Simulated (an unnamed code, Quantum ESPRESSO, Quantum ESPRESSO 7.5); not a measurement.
## 5 layers of CaO(001) between Mo(100) leads: ballistic transmission

How well does the junction conduct in the ballistic limit? It is: 5 layers of CaO(001) between Mo(100) leads.

Calculated with Quantum ESPRESSO 7.5; plane-wave DFT, PBE, GBRV ultrasoft pseudopotentials (cross-check by the unnamed code with PAW datasets).

## 1. The structure

The cell holds 31 atoms: 21 Mo, 5 O and 5 Ca. Cell: a = 3.160 Å, b = 3.160 Å, c = 46.200 Å, α = 90.0°, β = 90.0°, γ = 90.0°. It derives from CaO. Regions: left lead, 10 atoms (10 Mo); channel, 11 atoms (5 O, 5 Ca and 1 Mo); right lead, 10 atoms (10 Mo). The structure is stacked along c, and the current runs across the ab planes.

This run has no spin polarisation, although Mo can carry a moment. A spin-polarised state was not tried and may lie lower.

## 2. SCF with pw.x

One periodic cell holds a stretch of lead, the junction and more lead; the atoms stay as built.

scf.in reads:

```
&control
  prefix = 'scf'
  outdir = './out'
  pseudo_dir = './pseudo'
  calculation = 'scf'
  tprnfor = .true.
/
&system
  ibrav = 0
  nat = 31
  ntyp = 3
  ecutwfc = 40
  ecutrho = 200
  occupations = 'smearing'
  smearing = 'mv'
  degauss = 0.01
/
&electrons
  conv_thr = 1e-07
  mixing_beta = 0.25
  electron_maxstep = 120
  mixing_mode = 'local-TF'
/
ATOMIC_SPECIES
  Mo  95.9500  mo_pbe_v1.uspp.F.UPF
  O   15.9990  o_pbe_v1.2.uspp.F.UPF
  Ca  40.0780  ca_pbe_v1.uspp.F.UPF
CELL_PARAMETERS angstrom
  3.16000000000000 0.00000000000000 0.00000000000000
  0.00000000000000 3.16000000000000 0.00000000000000
  0.00000000000000 0.00000000000000 46.20000000000000
ATOMIC_POSITIONS crystal
  Mo  0.000000000000 0.000000000000 0.000000000000
  Mo  0.500000000000 0.500000000000 0.034199134199
  Mo  0.000000000000 0.000000000000 0.068398268398
  Mo  0.500000000000 0.500000000000 0.102597402597
  Mo  0.000000000000 0.000000000000 0.136796536797
  Mo  0.500000000000 0.500000000000 0.170995670996
  Mo  0.000000000000 0.000000000000 0.205194805195
  Mo  0.500000000000 0.500000000000 0.239393939394
  Mo  0.000000000000 0.000000000000 0.273593073593
  Mo  0.500000000000 0.500000000000 0.307792207792
  O   0.500000000000 0.500000000000 0.357575757576
  Ca  0.000000000000 0.000000000000 0.357575757576
  O   0.000000000000 0.000000000000 0.411688311688
  Ca  0.500000000000 0.500000000000 0.411688311688
  O   0.500000000000 0.500000000000 0.465800865801
  Ca  0.000000000000 0.000000000000 0.465800865801
  O   0.000000000000 0.000000000000 0.519913419913
  Ca  0.500000000000 0.500000000000 0.519913419913
  O   0.500000000000 0.500000000000 0.574025974026
  Ca  0.000000000000 0.000000000000 0.574025974026
  Mo  0.500000000000 0.500000000000 0.623809523810
  Mo  0.000000000000 0.000000000000 0.658008658009
  Mo  0.500000000000 0.500000000000 0.692207792208
  Mo  0.000000000000 0.000000000000 0.726406926407
  Mo  0.500000000000 0.500000000000 0.760606060606
  Mo  0.000000000000 0.000000000000 0.794805194805
  Mo  0.500000000000 0.500000000000 0.829004329004
  Mo  0.000000000000 0.000000000000 0.863203463203
  Mo  0.500000000000 0.500000000000 0.897402597403
  Mo  0.000000000000 0.000000000000 0.931601731602
  Mo  0.500000000000 0.500000000000 0.965800865801
K_POINTS automatic
  8 8 1 0 0 0
```

Run with:

```sh
> OMP_NUM_THREADS=1 mpirun -n 4 pw.x -nk 4 -in scf.in > scf.out
```

The program printed:

```text
Program PWSCF v.7.5 starts
[citation notice left out]

     Parallel version (MPI & OpenMP), running on       4 processor cores
     Number of MPI processes:                 4
     Threads/MPI process:                     1

     MPI processes distributed on     1 nodes
[...]
Current dimensions of program PWSCF are:
     Max number of different atomic species (ntypx) = 10
     Max number of k-points (npk) =  40000
     Max angular momentum in pseudopotentials (lmaxx) =  4
     Message from routine setup:
     using ibrav=0 with symmetry is DISCOURAGED, use correct ibrav instead

     K-points division:     npool     =       4
     Subspace diagonalization in iterative solution of the eigenvalue problem:
     a serial algorithm will be used

     G-vector sticks info
     --------------------
     sticks:   dense  smooth     PW     G-vecs:    dense   smooth      PW
     Sum         569     441    145               148705   105759   18589

     Using Slab Decomposition

     bravais-lattice index     =            0
     lattice parameter (alat)  =       5.9715  a.u.
     unit-cell volume          =    3113.2410 (a.u.)^3
     number of atoms/cell      =           31
     number of atomic types    =            3
     number of electrons       =       374.00
     number of Kohn-Sham states=          224
     kinetic-energy cutoff     =      40.0000  Ry
     charge density cutoff     =     200.0000  Ry
     scf convergence threshold =      1.0E-07
     mixing beta               =       0.2500
     number of iterations used =            8  local-TF  mixing
     Exchange-correlation= SLA  PW   PBE  PBE
                           (   1   4   3   4   0   0   0)

     celldm(1)=   5.971535  celldm(2)=   0.000000  celldm(3)=   0.000000
     celldm(4)=   0.000000  celldm(5)=   0.000000  celldm(6)=   0.000000

     crystal axes: (cart. coord. in units of alat)
               a(1) = (   1.000000   0.000000   0.000000 )
               a(2) = (   0.000000   1.000000   0.000000 )
               a(3) = (   0.000000   0.000000  14.620253 )

     reciprocal axes: (cart. coord. in units 2 pi/alat)
               b(1) = (  1.000000  0.000000  0.000000 )
               b(2) = (  0.000000  1.000000  0.000000 )
               b(3) = (  0.000000  0.000000  0.068398 )

     PseudoPot. # 1 for Mo read from file:
     ./pseudo/mo_pbe_v1.uspp.F.UPF
     Pseudo is Ultrasoft + core correction, Zval = 14.0
     Generated by new atomic code, or converted to UPF format
     Using radial grid of  889 points,  6 beta functions with:
                l(1) =   0
                l(2) =   0
                l(3) =   1
                l(4) =   1
                l(5) =   2
                l(6) =   2
     Q(r) pseudized with  6 coefficients,  rinner =    1.000   1.000   1.000
                                                       1.000   1.000

     PseudoPot. # 2 for O  read from file:
     ./pseudo/o_pbe_v1.2.uspp.F.UPF
     Pseudo is Ultrasoft + core correction, Zval =  6.0
     Generated by new atomic code, or converted to UPF format
     Using radial grid of  737 points,  5 beta functions with:
                l(1) =   0
                l(2) =   0
                l(3) =   1
                l(4) =   1
                l(5) =   2
     Q(r) pseudized with  8 coefficients,  rinner =    0.900   0.900   0.900
                                                       0.900   0.900

     PseudoPot. # 3 for Ca read from file:
     ./pseudo/ca_pbe_v1.uspp.F.UPF
     Pseudo is Ultrasoft + core correction, Zval = 10.0
     Generated by new atomic code, or converted to UPF format
     Using radial grid of  845 points,  6 beta functions with:
                l(1) =   0
                l(2) =   0
                l(3) =   1
                l(4) =   1
                l(5) =   2
                l(6) =   2
     Q(r) pseudized with  8 coefficients,  rinner =    1.500   1.500   1.500
                                                       1.500   1.500

     atomic species   valence    mass     pseudopotential
     Mo               14.00    95.95000     Mo( 1.00)
     O                 6.00    15.99900     O ( 1.00)
     Ca               10.00    40.07800     Ca( 1.00)

      8 Sym. Ops. (no inversion) found

   Cartesian axes

     site n.     atom                  positions (alat units)
         1        Mo     tau(   1) = (   0.0000000   0.0000000   0.0000000  )
         2        Mo     tau(   2) = (   0.5000000   0.5000000   0.5000000  )
         3        Mo     tau(   3) = (   0.0000000   0.0000000   1.0000000  )
         4        Mo     tau(   4) = (   0.5000000   0.5000000   1.5000000  )
         5        Mo     tau(   5) = (   0.0000000   0.0000000   2.0000000  )
         6        Mo     tau(   6) = (   0.5000000   0.5000000   2.5000000  )
         7        Mo     tau(   7) = (   0.0000000   0.0000000   3.0000000  )
         8        Mo     tau(   8) = (   0.5000000   0.5000000   3.5000000  )
         9        Mo     tau(   9) = (   0.0000000   0.0000000   4.0000000  )
        10        Mo     tau(  10) = (   0.5000000   0.5000000   4.5000000  )
        11        O      tau(  11) = (   0.5000000   0.5000000   5.2278481  )
        12        Ca     tau(  12) = (   0.0000000   0.0000000   5.2278481  )
        13        O      tau(  13) = (   0.0000000   0.0000000   6.0189873  )
        14        Ca     tau(  14) = (   0.5000000   0.5000000   6.0189873  )
        15        O      tau(  15) = (   0.5000000   0.5000000   6.8101266  )
        16        Ca     tau(  16) = (   0.0000000   0.0000000   6.8101266  )
        17        O      tau(  17) = (   0.0000000   0.0000000   7.6012658  )
        18        Ca     tau(  18) = (   0.5000000   0.5000000   7.6012658  )
        19        O      tau(  19) = (   0.5000000   0.5000000   8.3924051  )
        20        Ca     tau(  20) = (   0.0000000   0.0000000   8.3924051  )
        21        Mo     tau(  21) = (   0.5000000   0.5000000   9.1202532  )
        22        Mo     tau(  22) = (   0.0000000   0.0000000   9.6202532  )
        23        Mo     tau(  23) = (   0.5000000   0.5000000  10.1202532  )
        24        Mo     tau(  24) = (   0.0000000   0.0000000  10.6202532  )
        25        Mo     tau(  25) = (   0.5000000   0.5000000  11.1202532  )
        26        Mo     tau(  26) = (   0.0000000   0.0000000  11.6202532  )
        27        Mo     tau(  27) = (   0.5000000   0.5000000  12.1202532  )
        28        Mo     tau(  28) = (   0.0000000   0.0000000  12.6202532  )
        29        Mo     tau(  29) = (   0.5000000   0.5000000  13.1202532  )
[...]
19.7974  19.8122  19.9222  19.9282  20.0283  20.3986  20.4135  20.4669
    20.4871  20.6285  20.6565  20.8039  20.8398  20.8619  20.8845  20.9690

          k = 0.0000-0.5000 0.0000 ( 13168 PWs)   bands (ev):

   -42.7762 -42.7724 -42.7674 -42.7651 -42.7606 -42.7562 -42.7554 -42.7519
   -42.7446 -42.7384 -42.7356 -42.7273 -42.7270 -42.7099 -42.7099 -42.6579
   -42.6579 -42.5327 -42.5327 -42.3257 -42.3257 -21.5856 -21.5852 -21.5564
   -21.2699 -21.2698 -17.6187 -17.6168 -17.5766 -17.5740 -17.5203 -17.5148
   -17.4507 -17.4430 -17.3727 -17.3644 -17.2904 -17.2835 -17.2026 -17.1946
   -17.1154 -17.1012 -17.0436 -17.0064 -16.9725 -16.7828 -16.7766 -16.7452
   -16.7403 -16.7349 -16.7312 -16.7257 -16.7211 -16.7202 -16.7190 -16.7131
   -16.7103 -16.7064 -16.7017 -16.6935 -16.6928 -16.6806 -16.6806 -16.6760
   -16.6432 -16.6244 -16.6244 -16.5932 -16.5744 -16.5144 -16.5077 -16.4973
   -16.4973 -16.4433 -16.4424 -16.3892 -16.3836 -16.3448 -16.3385 -16.3112
   -16.3053 -16.2926 -16.2910 -16.2392 -16.2392 -16.1940 -16.1940 -16.1359
   -16.1359  -4.1319  -4.1089  -4.0347  -3.9137  -3.8758  -2.7518  -2.7011
    -2.6568  -2.4215  -2.4109  -2.3823  -2.3818  -2.3574  -2.0951  -2.0951
     1.3263   1.3374   1.4842   1.5326   1.5563  12.5373  12.5390  12.6304
    12.7296  12.8832  13.0906  13.0927  13.1936  13.1991  13.2947  13.3263
    13.3548  13.3619  13.5463  13.5529  13.7680  13.7692  13.7763  13.7765
    13.9581  13.9749  13.9902  13.9995  14.0191  14.0338  14.0381  14.0608
    14.2788  14.2823  14.4803  14.4804  14.5676  14.6068  14.6142  15.0012
    15.0039  15.1185  15.1221  15.2940  15.3005  15.3203  15.3224  15.5265
    15.5321  15.6910  15.7042  15.7297  15.7876  15.8097  15.8104  15.8843
    15.9512  16.1332  16.1443  16.1820  16.2434  16.5004  16.5237  16.5961
    16.6666  16.8906  16.9351  17.0885  17.1863  17.2734  17.3565  17.5499
    17.5821  17.6759  17.7752  17.8112  17.8526  17.8663  17.9103  17.9244
    18.0718  18.2449  18.3388  18.3882  18.4064  18.6240  18.7301  18.8181
    19.0248  19.0518  19.0720  19.1944  19.2452  19.3449  19.4051  19.4987
    19.5045  19.5517  19.5870  19.6011  19.7725  19.7941  19.8430  19.8639
    19.8975  19.9272  19.9471  19.9698  19.9706  20.3718  20.3754  20.6656
    20.8446  20.8688  20.8891  20.9826  21.1956  21.3427  21.3571  21.3805

          k = 0.1250 0.1250 0.0000 ( 13271 PWs)   bands (ev):

   -42.9564 -42.9401 -42.9199 -42.8956 -42.8664 -42.8383 -42.8113 -42.7857
   -42.7675 -42.7204 -42.6863 -42.6576 -42.6315 -42.6119 -42.5992 -42.5848
   -42.5840 -42.5240 -42.5240 -42.3023 -42.3022 -21.6886 -21.6525 -21.5836
   -21.3311 -21.3310 -17.3203 -17.3193 -17.2875 -17.2871 -17.2640 -17.2455
   -17.2433 -17.2344 -17.1946 -17.1938 -17.1917 -17.1451 -17.1448 -17.1286
   -17.0898 -17.0786 -17.0608 -17.0324 -17.0129 -17.0048 -16.9687 -16.9463
   -16.9385 -16.8976 -16.8770 -16.8660 -16.8217 -16.7937 -16.7752 -16.7377
   -16.7251 -16.7162 -16.6719 -16.6618 -16.6593 -16.6043 -16.6013 -16.5987
   -16.5456 -16.5372 -16.5368 -16.4940 -16.4787 -16.4740 -16.4324 -16.4114
   -16.3934 -16.3603 -16.3578 -16.3364 -16.3279 -16.3162 -16.3162 -16.3139
   -16.3095 -16.2863 -16.2760 -16.2322 -16.2322 -16.1245 -16.1245 -16.1018
   -16.1018  -3.2904  -3.2791  -3.1004  -3.0064  -2.8198  -2.7324  -2.6892
    -2.6197  -2.5953  -2.5129  -2.4985  -2.3919  -2.3837  -2.3132  -2.3116
     0.2237   0.2523   0.4407   0.5258   0.5588  11.8215  11.9636  12.1699
    12.4203  12.6877  12.9109  13.1078  13.2956  13.3975  13.5145  13.5198
    13.5473  13.6035  13.6321  13.7248  13.7291  13.7810  13.8423  13.8823
    14.0404  14.0702  14.1243  14.1864  14.2462  14.2899  14.3563  14.4084
    14.5276  14.5402  14.5441  14.5917  14.6180  14.6767  14.7318  14.7957
    14.8093  14.8471  14.8578  14.8588  15.0390  15.0649  15.0774  15.0887
    15.1675  15.3248  15.3636  15.6147  15.8443  16.0330  16.1815  16.2933
    16.2937  16.2979  16.3969  16.4094  16.4117  16.4837  16.5549  16.5674
    16.5695  16.6108  16.6221  16.7371  16.7377  16.8583  16.8907  16.9563
    17.0200  17.1446  17.3370  17.5785  17.6765  17.7909  17.7915  17.8837
    17.9088  18.2060  18.2252  18.4037  18.4038  18.5373  18.5778  18.5849
    18.5896  18.8168  18.8534  18.9076  18.9928  19.0896  19.1693  19.3061
    19.3720  19.4078  19.4926  19.5665  19.6716  19.6732  19.7033  19.7395
    19.8068  19.8267  19.8995  19.9496  20.0089  20.0760  20.0911  20.1507
    20.2174  20.4062  20.4449  20.4618  20.5110  20.5321  20.5939  20.7983

[...]
the Fermi energy is    18.3224 ev

!    total energy              =   -3463.36187446 Ry
     estimated scf accuracy    <       0.00000004 Ry
     smearing contrib. (-TS)   =      -0.00136981 Ry
     internal energy E=F+TS    =   -3463.36050465 Ry

     The total energy is F=E-TS. E is the sum of the following terms:
     one-electron contribution =   -3550.98277466 Ry
     hartree contribution      =    1990.43771513 Ry
     xc contribution           =    -503.87950571 Ry
     ewald contribution        =   -1398.93593941 Ry

     convergence has been achieved in  26 iterations

     negative rho (up, down):  5.881E-05 0.000E+00

     Forces acting on atoms (cartesian axes, Ry/au):

     atom    1 type  1   force =     0.00000000    0.00000000    0.00053112
     atom    2 type  1   force =     0.00000000    0.00000000   -0.00106105
     atom    3 type  1   force =     0.00000000    0.00000000   -0.00003641
     atom    4 type  1   force =     0.00000000    0.00000000   -0.00102492
     atom    5 type  1   force =     0.00000000    0.00000000    0.00134842
     atom    6 type  1   force =     0.00000000    0.00000000   -0.00273558
     atom    7 type  1   force =     0.00000000    0.00000000    0.00054421
     atom    8 type  1   force =     0.00000000    0.00000000    0.00141327
     atom    9 type  1   force =     0.00000000    0.00000000    0.04605050
     atom   10 type  1   force =     0.00000000    0.00000000   -0.03520506
     atom   11 type  2   force =     0.00000000    0.00000000   -0.00314468
     atom   12 type  3   force =     0.00000000    0.00000000   -0.01511100
     atom   13 type  2   force =     0.00000000    0.00000000    0.00137873
     atom   14 type  3   force =     0.00000000    0.00000000   -0.00075261
     atom   15 type  2   force =     0.00000000    0.00000000   -0.00004457
     atom   16 type  3   force =     0.00000000    0.00000000    0.00003231
     atom   17 type  2   force =     0.00000000    0.00000000   -0.00132854
     atom   18 type  3   force =     0.00000000    0.00000000    0.00070729
     atom   19 type  2   force =     0.00000000    0.00000000    0.00318812
     atom   20 type  3   force =     0.00000000    0.00000000    0.01510398
     atom   21 type  1   force =     0.00000000    0.00000000    0.03528114
     atom   22 type  1   force =     0.00000000    0.00000000   -0.04604161
     atom   23 type  1   force =     0.00000000    0.00000000   -0.00142981
     atom   24 type  1   force =     0.00000000    0.00000000   -0.00055774
     atom   25 type  1   force =     0.00000000    0.00000000    0.00272880
     atom   26 type  1   force =     0.00000000    0.00000000   -0.00137588
     atom   27 type  1   force =     0.00000000    0.00000000    0.00101101
     atom   28 type  1   force =     0.00000000    0.00000000    0.00003423
     atom   29 type  1   force =     0.00000000    0.00000000    0.00104367
     atom   30 type  1   force =     0.00000000    0.00000000   -0.00054516
     atom   31 type  1   force =     0.00000000    0.00000000   -0.00000221

     Total force =     0.085053     Total SCF correction =     0.001309

[...]
=------------------------------------------------------------------------------=
   JOB DONE.
=------------------------------------------------------------------------------=
```

Run time: 21 min. Hardware: 4 MPI ranks of Arm Neoverse V2, shared host; peak memory 2.9 GiB.

Numbers from this step:

| Quantity | Value |
| --- | --- |
| free energy | -47121.4388 eV |
| Fermi energy | 18.32 eV |

The program's own clock; routines nest. Time by routine:

| routine | wall time (s) | calls |
| --- | --- | --- |
| PWSCF | 1258 | 1 |
| electrons | 1223 | 1 |
| c_bands | 1092 | 26 |
| cegterg | 1007 | 104 |
| h_psi | 450.9 | 570 |
| calbec | 206.5 | 690 |
| fftw | 190.9 | 124830 |
| vloc_psi | 174.7 | 570 |
| h_psi:calbec | 136.2 | 570 |
| add_vuspsi | 136.1 | 570 |
| s_psi | 135.9 | 570 |
| sum_band | 115.8 | 26 |
| cdiaghg | 37.81 | 566 |
| init_run | 24.15 | 1 |

The run needed 26 iterations to bring the estimated error under 1e-07 Ry; the largest force on any atom, held or free, is 1.18 eV/Å.

(Continued in part 2 of 4.)

[Logs are printed without paths, hosts, clocks, repeated set-up lines and the standing remarks that a program may print on its own settings, such as how far it seeks lower states.]

[Hosts, paths, dates, database ids (printed as entryN), source tags and the programs' standing remarks are cut or masked in the printed files.]

[Maps of the electrostatic potential energy from the unnamed code leave out the sawtooth potential of an applied field or a dipole correction, so their vacuum need not be flat; planar profiles and work functions include it.]
